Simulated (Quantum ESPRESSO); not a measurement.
# AlGaN2 ([0001] superlattice of 4 + 4 bilayers, cell built by hand): band edges, effective masses and transport

How do electrons and holes move in AlGaN2 ([0001] superlattice of 4 + 4 bilayers, cell built by hand)? Find the band edges, their curvature and the transport coefficients against doping.

Program: Quantum ESPRESSO 7.5. Level of theory: DFT PBEsol, scalar-relativistic, plane waves, GBRV ultrasoft pseudopotentials. Results are calculated unless marked as measured.

This is a report of a sequence of runs, with most program output left out.

The structure was built from a prototype and need not be the compound's stable phase.

## (1) The structure

Symmetry: P3m1, No. 156, trigonal system. Conventional cell: a = 3.150 Å, b = 3.150 Å, c = 20.412 Å, α = 90.00°, β = 90.00°, γ = 120.00°. Nearest to Ga lie 4 N at 1.91 to 1.93 Å. Ga has 4 N at 1.91 to 1.93 Å nearest. Nearest to Al lie 4 N at 1.91 to 1.93 Å. Al has 4 N at 1.91 to 1.93 Å nearest. Farther neighbours and most contacts between anions are not listed.

As a file:

```cif
data_structure
_symmetry_space_group_name_H-M 'P 1'
_symmetry_Int_Tables_number 1
_cell_length_a 3.1500
_cell_length_b 3.1500
_cell_length_c 20.4120
_cell_angle_alpha 90.000
_cell_angle_beta 90.000
_cell_angle_gamma 120.000
_cell_volume 175.40
loop_
_atom_site_label
_atom_site_type_symbol
_atom_site_fract_x
_atom_site_fract_y
_atom_site_fract_z
_atom_site_occupancy
Ga1 Ga 0.33333 0.66667 0.00000 1
Ga2 Ga 0.66667 0.33333 0.12500 1
Ga3 Ga 0.33333 0.66667 0.25000 1
Ga4 Ga 0.66667 0.33333 0.37500 1
Al5 Al 0.33333 0.66667 0.50000 1
Al6 Al 0.66667 0.33333 0.62500 1
Al7 Al 0.33333 0.66667 0.75000 1
Al8 Al 0.66667 0.33333 0.87500 1
N9 N 0.33333 0.66667 0.09375 1
N10 N 0.66667 0.33333 0.21875 1
N11 N 0.33333 0.66667 0.34375 1
N12 N 0.66667 0.33333 0.46875 1
N13 N 0.33333 0.66667 0.59375 1
N14 N 0.66667 0.33333 0.71875 1
N15 N 0.33333 0.66667 0.84375 1
N16 N 0.66667 0.33333 0.96875 1
```

## (2) A first look on a coarse mesh

A coarse mesh with broad smearing shows cheaply whether there is a gap and how far the cell is from rest. The later settings follow from it.

File probe.in:

```
 &control
    calculation='scf',
    prefix='x',
    outdir='./tmp',
    pseudo_dir='./pseudo',
    tprnfor=.true.,
    tstress=.true.,
    verbosity='high',
 /
 &system
    ibrav=0,
    nat=16,
    ntyp=3,
    ecutwfc=45.0,
    ecutrho=270.0,
    occupations='smearing',
    smearing='gaussian',
    degauss=0.01,
 /
 &electrons
    conv_thr=1.0d-07,
    mixing_beta=0.7,
    electron_maxstep=100,
 /
ATOMIC_SPECIES
 Ga     69.7230  Ga.upf
 Al     26.9815  Al.upf
 N      14.0070  N.upf
CELL_PARAMETERS angstrom
     3.150000000    0.000000000    0.000000000
    -1.575000000    2.727980000    0.000000000
     0.000000000    0.000000000   20.412000000
ATOMIC_POSITIONS crystal
 Ga     0.333333000   0.666667000   0.000000000
 Ga     0.666667000   0.333333000   0.125000000
 Ga     0.333333000   0.666667000   0.250000000
 Ga     0.666667000   0.333333000   0.375000000
 Al     0.333333000   0.666667000   0.500000000
 Al     0.666667000   0.333333000   0.625000000
 Al     0.333333000   0.666667000   0.750000000
 Al     0.666667000   0.333333000   0.875000000
 N      0.333333000   0.666667000   0.093750000
 N      0.666667000   0.333333000   0.218750000
 N      0.333333000   0.666667000   0.343750000
 N      0.666667000   0.333333000   0.468750000
 N      0.333333000   0.666667000   0.593750000
 N      0.666667000   0.333333000   0.718750000
 N      0.333333000   0.666667000   0.843750000
 N      0.666667000   0.333333000   0.968750000
K_POINTS automatic
 6 6 1 0 0 0
```

Launch:

```
> OMP_NUM_THREADS=1 mpirun -n 4 pw.x -nk 4 -in probe.in > probe.out
```

It took 2.4 min on 4 MPI ranks of Arm Neoverse V1, shared host; peak memory 0.21 GiB; 9.4 min of CPU time.

A gap read on the k-mesh alone can miss the band edges.

This step gave:

* free energy: -25150.7625 eV
* energy per atom: -1571.9227 eV
* volume per atom: 10.96 Å³
* pressure: -0.4350 GPa
* gap on the ground-state mesh: 2.551 eV

Force by atom:

```
atom  x (eV/Å)  y (eV/Å)  z (eV/Å)  size
 Ga1      0.00      0.00     -0.21  0.21
 Ga2      0.00      0.00     -0.23  0.23
 Ga3      0.00      0.00     -0.25  0.25
 Ga4      0.00      0.00     -0.14  0.14
 Al5      0.00      0.00     -0.23  0.23
 Al6      0.00      0.00     -0.23  0.23
 Al7      0.00      0.00     -0.23  0.23
 Al8      0.00      0.00     -0.33  0.33
  N9      0.00      0.00      0.23  0.23
 N10      0.00      0.00      0.23  0.23
 N11      0.00      0.00      0.21  0.21
 N12      0.00      0.00      1.18  1.18
 N13      0.00      0.00      0.24  0.24
 N14      0.00      0.00      0.23  0.23
 N15      0.00      0.00      0.24  0.24
 N16      0.00      0.00     -0.70  0.70
```

The cell starts near rest (-0.4 GPa), and the mesh shows a gap of 2.55 eV.

## (3) Relaxing the structure

Gaps and masses hang on the geometry, which is therefore relaxed at this level first.

relax.in, as its differences from probe.in of step 2:

```diff
@@ -1,3 +1,3 @@
  &control
-    calculation='scf',
+    calculation='vc-relax',
     prefix='x',
@@ -7,3 +7,5 @@
     tstress=.true.,
-    verbosity='high',
+    forc_conv_thr=2.0d-05,
+    etot_conv_thr=1.0d-07,
+    nstep=40,
  /
@@ -15,10 +17,14 @@
     ecutrho=270.0,
-    occupations='smearing',
-    smearing='gaussian',
-    degauss=0.01,
+    occupations='fixed',
+    nbnd=66,
  /
  &electrons
-    conv_thr=1.0d-07,
+    conv_thr=1.0d-11,
     mixing_beta=0.7,
     electron_maxstep=100,
+ /
+ &ions
+ /
+ &cell
+    press_conv_thr=0.1,
  /
@@ -50,2 +56,2 @@
 K_POINTS automatic
- 6 6 1 0 0 0
+ 9 9 1 0 0 0
```

Launch:

```
> OMP_NUM_THREADS=1 mpirun -n 4 pw.x -nk 4 -in relax.in > relax.out
```

Wall time 16 min (4 MPI ranks); peak memory 0.23 GiB.

The steps of the relaxation:

```csv
step,energy less that of the first step (eV),largest force (eV/Å),volume (Å³)
1,0.0000,1.1737,175.40
2,-0.0412,0.5321,175.03
3,-0.0663,0.3276,174.80
4,-0.0872,0.3465,174.74
5,-0.1066,0.3480,174.73
6,-0.1244,0.2667,174.74
7,-0.1376,0.1592,174.74
8,-0.1432,0.0642,174.74
9,-0.1444,0.0434,174.72
10,-0.1445,0.0207,174.72
11,-0.1446,0.0127,174.71
12,-0.1446,0.0054,174.72
13,-0.1446,0.0016,174.72
14,-0.1446,0.0006,174.72
15,-0.1446,0.0004,174.72
16,-0.1421,0.0004,174.72
```

| conventional cell, symmetrised | before | after | change |
| --- | --- | --- | --- |
| a (Å) | 3.150 | 3.148 | -0.1 % |
| b (Å) | 3.150 | 3.148 | -0.1 % |
| c (Å) | 20.412 | 20.360 | -0.3 % |
| volume (Å³/atom) | 10.96 | 10.92 | -0.4 % |

The atoms that moved most (Å, as changes of fractional coordinates times the final cell):

```csv
atom,dx,dy,dz,length
N12,0.000,0.000,0.141,0.141
N16,0.000,0.000,-0.118,0.118
Al8,0.000,0.000,-0.108,0.108
Ga1,0.000,0.000,-0.098,0.098
Ga4,0.000,0.000,0.085,0.085
Al5,0.000,0.000,0.081,0.081
N11,0.000,0.000,0.072,0.072
N13,0.000,0.000,0.070,0.070
```

Numbers from this step:

| Property | Result |
| --- | --- |
| free energy | -25150.9171 eV |
| energy per atom | -1571.9323 eV |
| volume per atom | 10.92 Å³ |
| pressure | -0.004333 GPa |
| gap on the ground-state mesh | 2.419 eV |

The relaxation ends with a largest force of 4.5e-4 eV/Å.

## (4) Ground state

The self-consistent density of the unstrained cell, on which its band runs build.

File scf.in:

```
 &control
    calculation='scf',
    prefix='x',
    outdir='./tmp',
    pseudo_dir='./pseudo',
    tprnfor=.true.,
    tstress=.true.,
 /
 &system
    ibrav=0,
    nat=16,
    ntyp=3,
    ecutwfc=45.0,
    ecutrho=270.0,
    occupations='fixed',
    nbnd=66,
 /
 &electrons
    conv_thr=1.0d-12,
    mixing_beta=0.7,
    electron_maxstep=100,
 /
ATOMIC_SPECIES
 Ga     69.7230  Ga.upf
 Al     26.9815  Al.upf
 N      14.0070  N.upf
CELL_PARAMETERS angstrom
     3.147868209    0.000000000    0.000000000
    -1.573934105    2.726133837    0.000000000
     0.000000000    0.000000000   20.359748274
ATOMIC_POSITIONS crystal
 Ga     0.333333333   0.666666667  -0.004802338
 Ga     0.666666667   0.333333333   0.123112572
 Ga     0.333333333   0.666666667   0.251073567
 Ga     0.666666667   0.333333333   0.379196205
 Al     0.333333333   0.666666667   0.503962413
 Al     0.666666667   0.333333333   0.625947669
 Al     0.333333333   0.666666667   0.747864312
 Al     0.666666667   0.333333333   0.869689406
 N      0.333333333   0.666666667   0.091362082
 N      0.666666667   0.333333333   0.219318927
 N      0.333333333   0.666666667   0.347278620
 N      0.666666667   0.333333333   0.475666657
 N      0.333333333   0.666666667   0.597203808
 N      0.666666667   0.333333333   0.719128498
 N      0.333333333   0.666666667   0.841050279
 N      0.666666667   0.333333333   0.962947323
K_POINTS automatic
 9 9 1 0 0 0
```

Launch:

```
> OMP_NUM_THREADS=1 mpirun -n 4 pw.x -nk 4 -in scf.in > scf.out
```

The job ended after 3.6 min (4 MPI ranks; peak memory 0.22 GiB; 14 min of CPU time).

Numbers from this step:

```
free energy : -25150.9170 eV
pressure    : -0.003667 GPa
```

At this level the gap is 2.42 eV on the k-mesh of the self-consistent run, which can miss the band edges.

## (5) Band mesh and path

A mesh of 18×18×2 points at fixed density shows where the extrema lie and feeds the interpolation.

nscf.in, as its differences from scf.in of step 4:

```diff
@@ -1,3 +1,4 @@
  &control
-    calculation='scf',
+  verbosity = 'high'
+    calculation='nscf',
     prefix='x',
@@ -5,6 +6,5 @@
     pseudo_dir='./pseudo',
-    tprnfor=.true.,
-    tstress=.true.,
  /
  &system
+  nbnd = 86
     ibrav=0,
@@ -15,5 +15,6 @@
     occupations='fixed',
-    nbnd=66,
  /
  &electrons
+  diago_full_acc = .true.
+  diago_thr_init = 1.0d-9
     conv_thr=1.0d-12,
@@ -48,2 +49,2 @@
 K_POINTS automatic
- 9 9 1 0 0 0
+ 18 18 2 0 0 0
```

Launch:

```
> OMP_NUM_THREADS=1 mpirun -n 4 pw.x -nk 4 -in nscf.in > nscf.out
```

Run time: 4 min. Hardware: 4 MPI ranks; peak memory 0.14 GiB; 16 min of CPU time.

This step gave:

| Quantity | Value |
| --- | --- |
| gap on the band mesh | 2.419 eV |

## (6) Bands along a path

The levels are followed along a path through the zone.

A path through the symmetry points, for the eye.

bands.in, as its differences from nscf.in of step 5:

```diff
@@ -2,3 +2,3 @@
   verbosity = 'high'
-    calculation='nscf',
+    calculation='bands',
     prefix='x',
@@ -48,3 +48,12 @@
  N      0.666666667   0.333333333   0.962947323
-K_POINTS automatic
- 18 18 2 0 0 0
+K_POINTS crystal
+ 75
+   0.000000000  0.000000000  0.000000000 1
+   0.062500000  0.000000000  0.000000000 1
+   0.125000000  0.000000000  0.000000000 1
+   0.187500000  0.000000000  0.000000000 1
+   0.250000000  0.000000000  0.000000000 1
+   0.312500000  0.000000000  0.000000000 1
+   0.375000000  0.000000000  0.000000000 1
+   0.437500000  0.000000000  0.000000000 1
+      [... 67 more points cut here ...]
```

Launch:

```
> OMP_NUM_THREADS=1 mpirun -n 4 pw.x -nk 4 -in bands.in > bands.out
```

Run time: 3.9 min. Hardware: 4 MPI ranks; peak memory 0.14 GiB; 15 min of CPU time.

Electronic bands along the path, in eV, zero at the Fermi or highest occupied level of the dense run; v1 is the highest filled band, c1 the lowest empty one:

| point | v4 | v3 | v2 | v1 | c1 | c2 | c3 | c4 |
| --- | --- | --- | --- | --- | --- | --- | --- | --- |
| Γ | -0.28 | -0.28 | 0.00 | 0.00 | 2.42 | 3.56 | 3.88 | 4.48 |
| halfway | -1.08 | -0.92 | -0.84 | -0.57 | 4.30 | 4.68 | 5.20 | 5.48 |
| M | -1.70 | -1.49 | -1.44 | -1.10 | 4.06 | 4.24 | 4.40 | 4.55 |
| halfway | -1.81 | -1.79 | -1.56 | -1.52 | 4.74 | 4.94 | 5.20 | 5.30 |
| K | -2.18 | -2.18 | -1.45 | -1.43 | 4.56 | 5.40 | 5.49 | 6.39 |
| halfway | -1.16 | -1.15 | -1.05 | -0.95 | 4.87 | 5.20 | 5.68 | 5.87 |
| Γ | -0.28 | -0.28 | 0.00 | 0.00 | 2.42 | 3.56 | 3.88 | 4.48 |
| halfway | -0.28 | -0.28 | 0.00 | 0.00 | 2.48 | 3.39 | 4.07 | 4.46 |
| A | -0.28 | -0.28 | 0.00 | 0.00 | 2.54 | 3.26 | 4.28 | 4.36 |
| halfway | -0.97 | -0.89 | -0.83 | -0.57 | 4.30 | 4.72 | 5.13 | 5.33 |
| L | -1.71 | -1.59 | -1.32 | -1.11 | 3.95 | 4.17 | 4.56 | 4.85 |
| halfway | -2.07 | -2.02 | -1.49 | -1.43 | 4.75 | 4.94 | 5.04 | 5.29 |
| H | -1.82 | -1.77 | -1.57 | -1.53 | 4.66 | 5.00 | 6.11 | 6.27 |
| halfway | -1.34 | -1.17 | -1.06 | -0.94 | 4.88 | 5.20 | 5.61 | 5.91 |
| A | -0.28 | -0.28 | 0.00 | 0.00 | 2.54 | 3.26 | 4.28 | 4.36 |
| jump to L | -1.71 | -1.59 | -1.32 | -1.11 | 3.95 | 4.17 | 4.56 | 4.85 |
| halfway | -1.62 | -1.59 | -1.36 | -1.10 | 3.99 | 4.22 | 4.44 | 4.70 |
| M | -1.70 | -1.49 | -1.44 | -1.10 | 4.06 | 4.24 | 4.40 | 4.55 |
| jump to H | -1.82 | -1.77 | -1.57 | -1.53 | 4.66 | 5.00 | 6.11 | 6.27 |
| halfway | -1.95 | -1.93 | -1.50 | -1.47 | 4.60 | 5.14 | 5.80 | 6.41 |
| K | -2.18 | -2.18 | -1.45 | -1.43 | 4.56 | 5.40 | 5.49 | 6.39 |

On this path the gap is direct, 2.42 eV, with the valence top at Γ and the conduction bottom at Γ.

## (7) Curvature at the band edges

The curvature is taken from levels at small steps around each extremum, in 13 directions and at two step lengths.

bands.in: that of step 6 with these lines changed.

```diff
@@ -49,11 +49,11 @@
 K_POINTS crystal
- 75
+ 106
    0.000000000  0.000000000  0.000000000 1
-   0.062500000  0.000000000  0.000000000 1
-   0.125000000  0.000000000  0.000000000 1
-   0.187500000  0.000000000  0.000000000 1
-   0.250000000  0.000000000  0.000000000 1
-   0.312500000  0.000000000  0.000000000 1
-   0.375000000  0.000000000  0.000000000 1
-   0.437500000  0.000000000  0.000000000 1
-      [... 67 more points cut here ...]
+   0.004007990 -0.002003995  0.000000000 1
+   0.000000000  0.003471021  0.000000000 1
+   0.000000000  0.000000000  0.025922837 1
+   0.002834077  0.001037344  0.000000000 1
+   0.002834077 -0.003871421  0.000000000 1
+   0.002834077 -0.001417039  0.018330214 1
+   0.002834077 -0.001417039 -0.018330214 1
+      [... 98 more points cut here ...]
```

Wall time 6.1 min (4 MPI ranks); peak memory 0.14 GiB.

This step gave:

```
gap                             : 2.419 eV
least direct gap at the extrema : 2.419 eV
```

Principal masses from central differences at 0.008 and 0.03 1/Å; none where several bands meet, where no mass tensor could be fitted or where the gap at the point is too small for a parabola; 0.04 and 0.08 1/Å away from Γ, extrapolated to zero step, since the plane-wave count jumps with k. Band extrema:

```csv
band,point,k1,k2,k3,valleys in the zone,degeneracy,E - E_VBM (eV),direct gap there (eV),m1 (m_e),m2 (m_e),m3 (m_e),DOS mass of one valley (m_e),conductivity mass (m_e),non-parabolicity (1/eV)
conduction,Γ,0,0,0,1,1,2.419,2.419,0.242,0.242,0.346,0.273,0.269,-
valence,Γ,0,0,0,1,2,0,2.419,-,-,-,-,-,-
```

Cartesian directions of the cell. Directional masses, by row:

| band | point | branch from the edge | offset from the edge (eV) | m along 100 (m_e) | m along 010 (m_e) | m along 001 (m_e) | m along 110 (m_e) | m along 101 (m_e) | m along 011 (m_e) | m along 111 (m_e) |
| --- | --- | --- | --- | --- | --- | --- | --- | --- | --- | --- |
| conduction | Γ | 1 | 0 | 0.242 | 0.242 | 0.346 | 0.242 | 0.285 | 0.285 | 0.269 |
| valence | Γ | 1 | 0 | 1.81 | 1.82 | - | 1.81 | 3.61 | 3.62 | 2.71 |
| valence | Γ | 2 | 0 | 0.262 | 0.262 | - | 0.262 | 0.524 | 0.524 | 0.393 |

The band alignment (eV, zero at the valence-band maximum):

|  | energy (eV) |
| --- | --- |
| conduction Γ | 2.42 |
| valence Γ | 0.00 |
| valence Γ | 0.00 |

The refined gap is 2.419 eV, within a few meV of the value on the ground-state mesh.

(Part 1 of 2 ends here.)

[Launcher and loader lines and one remark on files are left out of these logs.]

[Logs are printed without paths, hosts, clocks, repeated set-up lines and the standing remarks that a program may print on its own settings, such as how far it seeks lower states.]

[Hosts, paths, dates, database ids (printed as entryN), source tags and the programs' standing remarks are cut or masked in the printed files.]
